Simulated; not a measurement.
# What other settings do to the phonons of SrLiH3 (model cell, started as cubic perovskite with Sr in the octahedra), part 2 of 2

Wanted: the effect of changed and faulty phonon settings on SrLiH3 (model cell, started as cubic perovskite with Sr in the octahedra).

DFT PBEsol, scalar-relativistic, plane waves, PAW; PAW set soft_1.

So far, highest frequency on the path or at a solved wavevector (cm⁻¹): step 3 (response at finite wavevector) 1389.

The structure was built from a prototype and need not be the compound's stable phase.

### Step 4. Test: a typed displacement of 0.3 Å

The change under test: a typed displacement of 0.3 Å. A short step drowns in force noise and a long one picks up anharmonic terms. Against the base run the input also has finite displacements, to which this key belongs, in place of linear response, in the unit cell, no typed dielectric and Born tensors and a cap on SCF iterations.

Contents of input.yaml:

```yaml
crystal:
  lattice:
    - [4.5923518809, 0.0, 0.0]
    - [0.0, 4.5923518809, 0.0]
    - [0.0, 0.0, 4.5923518809]
  atoms:
    - { symbol: Li, position: [0.0, 0.0, 0.0] }
    - { symbol: Sr, position: [0.5, 0.5, 0.5] }
    - { symbol: H, position: [0.5, 0.5, 0.0] }
    - { symbol: H, position: [0.5, 0.0, 0.5] }
    - { symbol: H, position: [0.0, 0.5, 0.5] }
kpoints:
  mp_grid: { grid: [8, 8, 8] }
hamiltonian:
  xc: pbesol
  pseudopotentials: { kind: paw, paw: { folder: soft_1 }, xc_functional: pbe }
scf:
  occupations: { method: fixed }
  max_iter: 50
output:
  eigenvalues: true
phonons:
  method: fd
  supercell: [1, 1, 1]
  amplitude: 0.3
```

Started as:

```console
dft run input.yaml --threads 8 --pin off --max-ram 16384MiB --backend cpu --events-out ev --progress --plain --runs-dir out
```

Numbers of over 12 decimals in the logs are rounded to 6 here.

Output:

```text
[...]
Crystal: 5 atoms, lattice volume = 96.851 Å³
Basis set: ecut = 420 eV, 1863 PW (Γ), exchange–correlation on 64×64×64 points (8 copies of the dense FFT grid, shifted against one another)
Bands: 13, of which v1, the nominal top of the filled ones, is band 8 counted from 1 (7 counted from 0)
Symmetry: 48 space group operations
k-points: 35 of 512
[...]
SCF iter   1: F=—  HF=-3743.739586 eV  |F-HF|=—  |Δ(HF+E_count)|=         —  Δρ=5.12e-2  dr2=3.90e0  ethr=3.10e-3  ⟨swp⟩=5.8  Hψ=2712  notcnv=0  defer=47
[...]
SCF iter   8: F=-3742.336111 eV  HF=-3742.336111 eV  |F-HF|=5.91e-12  |Δ(HF+E_count)|=   1.51e-9  Δρ=8.29e-7  dr2=3.80e-10  ethr=6.25e-12  ⟨swp⟩=13.7  Hψ=3582  notcnv=0
SCF 1 converged in 8 iterations: F = -3742.336111 eV  dr2 = 3.80e-10
[...]
WARN: the harmonic batch is taken at displacements of 0.15 Å and a dr2 threshold of 1.0e-9 eV from here on, in place of the typed 0.3 Å and 1.0e-9 eV, a step that its levels, its solves or its constants may not bear out (scf.occupations.method, Limitations)
SCF iter   1: F=—  HF=-3743.739586 eV  |F-HF|=—  |Δ(HF+E_count)|=         —  Δρ=5.12e-2  dr2=3.90e0  ethr=3.10e-3  ⟨swp⟩=5.8  Hψ=2712  notcnv=0  defer=47
[...]
SCF iter   8: F=-3742.336111 eV  HF=-3742.336111 eV  |F-HF|=5.91e-12  |Δ(HF+E_count)|=   1.51e-9  Δρ=8.29e-7  dr2=3.80e-10  ethr=6.25e-12  ⟨swp⟩=13.7  Hψ=3582  notcnv=0
SCF 2 converged in 8 iterations: F = -3742.336111 eV  dr2 = 3.80e-10
Symmetry: 6 space group operations
k-points: 65 of 512 (time reversal used)
[...]
iter 1 solved again at ethr=1.23e-5 eV; its pass at ethr=3.10e-3 eV (dr2=1.97e-3 eV) is discarded
[...]
SCF iter   7: F=-3742.342258 eV  HF=-3742.342258 eV  |F-HF|=1.96e-11  |Δ(HF+E_count)|=  7.24e-10  Δρ=1.05e-7  dr2=1.49e-11  ethr=1.00e-12  ⟨swp⟩=5.1  Hψ=2905  notcnv=0
SCF 3 converged in 7 iterations: F = -3742.342258 eV  dr2 = 1.49e-11
[...]
SCF iter   9: F=-3742.259961 eV  HF=-3742.259961 eV  |F-HF|=1.82e-12  |Δ(HF+E_count)|=  1.07e-10  Δρ=8.32e-8  dr2=5.56e-12  ethr=1.00e-12  ⟨swp⟩=5.0  Hψ=2943  notcnv=0
SCF 4 converged in 9 iterations: F = -3742.259961 eV  dr2 = 5.56e-12
Symmetry: 2 space group operations
k-points: 150 of 512 (time reversal used)
[...]
SCF iter   9: F=-3742.317288 eV  HF=-3742.317288 eV  |F-HF|=4.55e-13  |Δ(HF+E_count)|=  5.00e-11  Δρ=4.59e-8  dr2=2.38e-12  ethr=1.00e-12  ⟨swp⟩=5.0  Hψ=6517  notcnv=0
SCF 5 converged in 9 iterations: F = -3742.317288 eV  dr2 = 2.38e-12
the harmonic batch is solved at displacements of 0.075 Å and a dr2 threshold of 1.0e-9 eV too, to whose constants those of 0.15 Å and 1.0e-9 eV are held (scf.occupations.method, Limitations)
SCF iter   1: F=—  HF=-3743.739586 eV  |F-HF|=—  |Δ(HF+E_count)|=         —  Δρ=5.12e-2  dr2=3.90e0  ethr=3.10e-3  ⟨swp⟩=5.8  Hψ=2712  notcnv=0  defer=47
[...]
SCF iter   8: F=-3742.336111 eV  HF=-3742.336111 eV  |F-HF|=5.91e-12  |Δ(HF+E_count)|=   1.51e-9  Δρ=8.29e-7  dr2=3.80e-10  ethr=6.25e-12  ⟨swp⟩=13.7  Hψ=3582  notcnv=0
SCF 6 converged in 8 iterations: F = -3742.336111 eV  dr2 = 3.80e-10
[...]
SCF iter   6: F=-3742.337655 eV  HF=-3742.337655 eV  |F-HF|=7.78e-11  |Δ(HF+E_count)|=   1.48e-9  Δρ=1.99e-7  dr2=5.23e-11  ethr=1.00e-12  ⟨swp⟩=6.0  Hψ=3201  notcnv=0
SCF 7 converged in 6 iterations: F = -3742.337655 eV  dr2 = 5.23e-11
[...]
SCF iter   8: F=-3742.317008 eV  HF=-3742.317008 eV  |F-HF|=9.55e-12  |Δ(HF+E_count)|=  1.67e-10  Δρ=1.56e-7  dr2=3.24e-11  ethr=1.00e-12  ⟨swp⟩=5.0  Hψ=3046  notcnv=0
SCF 8 converged in 8 iterations: F = -3742.317008 eV  dr2 = 3.24e-11
[...]
SCF iter   8: F=-3742.331383 eV  HF=-3742.331383 eV  |F-HF|=7.28e-12  |Δ(HF+E_count)|=  1.56e-10  Δρ=8.36e-8  dr2=1.03e-11  ethr=1.00e-12  ⟨swp⟩=5.0  Hψ=6506  notcnv=0
SCF 9 converged in 8 iterations: F = -3742.331383 eV  dr2 = 1.03e-11
the harmonic batch is taken at displacements of 0.075 Å and a dr2 threshold of 1.0e-9 eV from here on, in place of 0.15 Å and 1.0e-9 eV, a step that its levels, its solves or its constants may not bear out (scf.occupations.method, Limitations); of what is allowed (1 % of a squared frequency or a pattern's product, and what the solves leave) the two part by 3.16
[...]
SCF iter   1: F=—  HF=-3743.739586 eV  |F-HF|=—  |Δ(HF+E_count)|=         —  Δρ=5.12e-2  dr2=3.90e0  ethr=3.10e-3  ⟨swp⟩=5.8  Hψ=2712  notcnv=0  defer=47
[...]
SCF iter   8: F=-3742.336111 eV  HF=-3742.336111 eV  |F-HF|=5.91e-12  |Δ(HF+E_count)|=   1.51e-9  Δρ=8.29e-7  dr2=3.80e-10  ethr=6.25e-12  ⟨swp⟩=13.7  Hψ=3582  notcnv=0
SCF 10 converged in 8 iterations: F = -3742.336111 eV  dr2 = 3.80e-10
[...]
SCF iter   6: F=-3742.336498 eV  HF=-3742.336498 eV  |F-HF|=1.50e-11  |Δ(HF+E_count)|=  5.77e-10  Δρ=9.76e-8  dr2=2.11e-11  ethr=1.00e-12  ⟨swp⟩=5.0  Hψ=2825  notcnv=0
SCF 11 converged in 6 iterations: F = -3742.336498 eV  dr2 = 2.11e-11
[...]
SCF iter   7: F=-3742.331331 eV  HF=-3742.331331 eV  |F-HF|=2.14e-11  |Δ(HF+E_count)|=  2.91e-11  Δρ=1.64e-7  dr2=2.79e-11  ethr=1.00e-12  ⟨swp⟩=5.0  Hψ=2902  notcnv=0
SCF 12 converged in 7 iterations: F = -3742.331331 eV  dr2 = 2.79e-11
[...]
SCF iter   7: F=-3742.334928 eV  HF=-3742.334928 eV  |F-HF|=2.27e-11  |Δ(HF+E_count)|=   1.14e-9  Δρ=1.91e-7  dr2=4.98e-11  ethr=1.00e-12  ⟨swp⟩=5.8  Hψ=7027  notcnv=0
SCF 13 converged in 7 iterations: F = -3742.334928 eV  dr2 = 4.98e-11
[...]
SCF converged after 8 iterations
Free energy (F): -3742.336111 eV
[...]
Internal energy: -3742.336111 eV  (E = F + TS)
E sigma→0 (E₀):  -3742.336111 eV
Fermi energy:    0.738027 eV
[...]
--- Band table (eV; the first three rows and the last of 35) ---
  k-point 0: bands = [... 4 lower, -14.1250, -2.5123, -0.2674, -0.2674, 5.8806, 5.8806, 5.8806, 6.0263, ... 1 higher]
  k-point 1: bands = [... 4 lower, -14.1241, -2.4050, -0.2470, -0.2257, 5.1991, 5.7756, 5.7756, 6.6173, ... 1 higher]
  k-point 2: bands = [... 4 lower, -14.1221, -2.1250, -0.1965, -0.1523, 4.6703, 5.5500, 5.5500, 6.9602, ... 1 higher]
  k-point 34: bands = [... 4 lower, -14.2345, 0.7380, 0.7380, 0.7380, 3.0032, 3.0032, 3.0032, 5.1840, ... 1 higher]
--- Phonons: 3 displaced members + reference (amplitude 0.0375 Å, Σ member SCF iterations 20) ---
  symmetry images taken by strict's conditions (phonons.symmetry_images: auto; settled by no image being taken that strict refuses)
  ASR residual: 5.404e-4 → 0.000e0 eV/Å²; symmetrization residual: 6.028e-4 eV/Å²
  largest component of a force at the reference: 2.1e-30 eV/Å
  ASR residual per site (eV/Å²): 1.32e-4 7.27e-5 5.40e-4 5.40e-4 5.40e-4
[...]
```

It took 13 s on 8 threads of Intel Xeon at 2.60GHz (Ice Lake), shared host; peak memory 0.67 GiB; 90 s of CPU time.

This step gave:

```yaml
sum_rule_residual_before_enforcement: 5.40e-4 eV/Å²
lowest_optical_zone_centre_mode: -421.7 cm⁻¹
```

Without the LO-TO term. Patterns of degenerate modes are one choice out of their space. Modes at Γ, with each element's share of the kinetic energy (negative means imaginary):

| mode | frequency (cm⁻¹) | symmetry | Li % | Sr % | H % |
| --- | --- | --- | --- | --- | --- |
| 1 | -421.7 | T2u | 0 | 0 | 100 |
| 2 | -421.7 | T2u | 0 | 0 | 100 |
| 3 | -421.7 | T2u | 0 | 0 | 100 |
| 4 | -419.4 | T1u | 32 | 0 | 68 |
| 5 | -419.4 | T1u | 32 | 0 | 68 |
| 6 | -419.4 | T1u | 32 | 0 | 68 |
| 7 | 0.0 | acoustic | 7 | 90 | 3 |
| 8 | 0.0 | acoustic | 7 | 90 | 3 |
| 9 | 0.0 | acoustic | 7 | 90 | 3 |
| 10 | 241.2 | T1u | 61 | 9 | 30 |
| 11 | 241.2 | T1u | 61 | 9 | 30 |
| 12 | 241.2 | T1u | 61 | 9 | 30 |
| 13 | 1287.2 | T1u | 0 | 1 | 99 |
| 14 | 1287.2 | T1u | 0 | 1 | 99 |
| 15 | 1287.2 | T1u | 0 | 1 | 99 |

With finite displacements and a typed displacement of 0.3 Å in place of linear response, the modes at Γ move by up to 0.6 cm⁻¹. The program judged the typed step too long and went on with 0.0375 Å, as its log says.

### Step 5. Test: listed wavevectors

The change under test: listed wavevectors. Wavevectors can be solved one by one, with no interpolation. Against the base run the input also has no typed dielectric and Born tensors.

input.yaml: that of step 4 with these lines changed.

```diff
@@ -18,3 +18,2 @@
   occupations: { method: fixed }
-  max_iter: 50
 output:
@@ -22,4 +21,3 @@
 phonons:
-  method: fd
-  supercell: [1, 1, 1]
-  amplitude: 0.3
+  method: dfpt
+  qpoints: [[0.5, 0, 0], [0.5, 0.5, 0], [0.25, 0, 0]]
```

Output:

```text
[...]
Crystal: 5 atoms, lattice volume = 96.851 Å³
Basis set: ecut = 420 eV, 1863 PW (Γ), exchange–correlation on 64×64×64 points (8 copies of the dense FFT grid, shifted against one another)
Bands: 13, of which v1, the nominal top of the filled ones, is band 8 counted from 1 (7 counted from 0)
Symmetry: 48 space group operations
k-points: 35 of 512
[...]
SCF iter   1: F=—  HF=-3743.739632 eV  |F-HF|=—  |Δ(HF+E_count)|=         —  Δρ=5.12e-2  dr2=3.90e0  ethr=3.10e-3  ⟨swp⟩=5.8  Hψ=2712  notcnv=0  defer=47
[...]
SCF iter  10: F=-3742.336111 eV  HF=-3742.336111 eV  |F-HF|=9.09e-13  |Δ(HF+E_count)|=  1.18e-11  Δρ=3.32e-8  dr2=6.26e-13  ethr=1.00e-12  ⟨swp⟩=14.1  Hψ=3559  notcnv=0
SCF 1 converged in 10 iterations: F = -3742.336111 eV  dr2 = 6.26e-13
[...]
SCF converged after 10 iterations
Free energy (F): -3742.336111 eV
[...]
Internal energy: -3742.336111 eV  (E = F + TS)
E sigma→0 (E₀):  -3742.336111 eV
Fermi energy:    0.738026 eV
[...]
--- Band table (eV; the first three rows and the last of 35) ---
  k-point 0: bands = [... 4 lower, -14.1250, -2.5123, -0.2674, -0.2674, 5.8806, 5.8806, 5.8806, 6.0263, ... 1 higher]
  k-point 1: bands = [... 4 lower, -14.1241, -2.4050, -0.2470, -0.2257, 5.1991, 5.7756, 5.7756, 6.6173, ... 1 higher]
  k-point 2: bands = [... 4 lower, -14.1221, -2.1250, -0.1966, -0.1523, 4.6703, 5.5500, 5.5500, 6.9602, ... 1 higher]
  k-point 34: bands = [... 4 lower, -14.2346, 0.7380, 0.7380, 0.7380, 3.0032, 3.0032, 3.0032, 5.1840, ... 1 higher]
[...]
ASR residual: 4.126e-5 → 0.000e0 eV/Å²; symmetrization residual: 1.535e-7 eV/Å²
  ASR residual per site (eV/Å²): 4.96e-7 4.13e-5 7.34e-6 7.34e-6 7.34e-6
[...]
non-analytic LO–TO correction: not included (Born effective charges unavailable; polar crystals: no LO–TO splitting at Γ)
--- Phonons (arbitrary-q DFPT): 3 explicit q-points ---
  q = [0.5, 0, 0] (9 solved perturbations in 975 linear systems a pass and spin channel, the states on 125 of 512 k-point pairs; hermiticity 5.81e-8, symmetrization 1.87e-8): -396.83 -396.83 -346.99 -346.99 -295.08 71.30 71.30 115.64 161.84 174.44 174.44 452.35 1286.48 1286.48 1362.63
[...]
```

The job ended after 46 s (8 threads; peak memory 0.91 GiB).

Numbers from this step:

* sum-rule residual before enforcement: 4.13e-5 eV/Å²
* lowest optical zone-centre mode: -421.1 cm⁻¹

Frequencies (cm⁻¹) solved at each listed wavevector; negative means imaginary. Points related by symmetry give equal rows. Frequencies by wavevector, by row:

| q in reciprocal lattice units | mode 1 | mode 2 | mode 3 | mode 4 | mode 13 | mode 14 | mode 15 |
| --- | --- | --- | --- | --- | --- | --- | --- |
| 0.5 0 0 | -396.8 | -396.8 | -347 | -347 | 1286 | 1286 | 1363 |
| 0.5 0.5 0 | -553.5 | -361.7 | -361.7 | -282.1 | 1286 | 1307 | 1376 |
| 0.25 0 0 | -409.7 | -409.7 | -380.7 | -380.7 | 1287 | 1287 | 1351 |

Without the LO-TO term. Patterns of degenerate modes are one choice out of their space. The modes at Γ (shares of kinetic energy by element, %) (negative means imaginary):

| mode | frequency (cm⁻¹) | symmetry | Li % | Sr % | H % |
| --- | --- | --- | --- | --- | --- |
| 1 | -421.1 | T2u | 0 | 0 | 100 |
| 2 | -421.1 | T2u | 0 | 0 | 100 |
| 3 | -421.1 | T2u | 0 | 0 | 100 |
| 4 | -419.0 | T1u | 32 | 0 | 67 |
| 5 | -419.0 | T1u | 32 | 0 | 67 |
| 6 | -419.0 | T1u | 32 | 0 | 67 |
| 7 | 0.0 | acoustic | 7 | 90 | 3 |
| 8 | 0.0 | acoustic | 7 | 90 | 3 |
| 9 | 0.0 | acoustic | 7 | 90 | 3 |
| 10 | 241.6 | T1u | 60 | 9 | 30 |
| 11 | 241.6 | T1u | 60 | 9 | 30 |
| 12 | 241.6 | T1u | 60 | 9 | 30 |
| 13 | 1287.2 | T1u | 0 | 1 | 99 |
| 14 | 1287.2 | T1u | 0 | 1 | 99 |
| 15 | 1287.2 | T1u | 0 | 1 | 99 |

Solved one by one, the lowest modes are -396.8 cm⁻¹ at q = (0.5, 0, 0), -553.5 cm⁻¹ at q = (0.5, 0.5, 0) and -409.7 cm⁻¹ at q = (0.25, 0, 0).

### Step 6. Summary of results

| Property | Result |
| --- | --- |
| highest optical mode at the zone centre (no LO-TO term), base | 1287 cm⁻¹ |
| lowest optical zone-centre mode, base | -421 cm⁻¹ |
| highest optical mode at the zone centre (no LO-TO term), a typed displacement of 0.3 Å | 1287 cm⁻¹ |
| lowest optical zone-centre mode, a typed displacement of 0.3 Å | -422 cm⁻¹ |
| highest optical mode at the zone centre (no LO-TO term), listed wavevectors | 1287 cm⁻¹ |
| lowest optical zone-centre mode, listed wavevectors | -421 cm⁻¹ |

What this shows: With finite displacements and a typed displacement of 0.3 Å in place of linear response, the modes at Γ move by up to 0.6 cm⁻¹. The program judged the typed step too long and went on with 0.0375 Å, as its log says. Solved one by one, the lowest modes are -396.8 cm⁻¹ at q = (0.5, 0, 0), -553.5 cm⁻¹ at q = (0.5, 0.5, 0) and -409.7 cm⁻¹ at q = (0.25, 0, 0). The base run itself has imaginary modes: it ran to its end, but the structure is not a minimum. The PAW files were made for PBE and serve the other functionals too. The starting cell was built on a prototype and not taken from a measurement, so the phase need not exist. These are harmonic frequencies at zero temperature: anharmonic shifts, linewidths and thermal expansion are left out.

[Logs are printed without paths, hosts, clocks, repeated set-up lines and the standing remarks that a program may print on its own settings, such as how far it seeks lower states.]

[Hosts, paths, dates, database ids (printed as entryN), source tags and the programs' standing remarks are cut or masked in the printed files.]
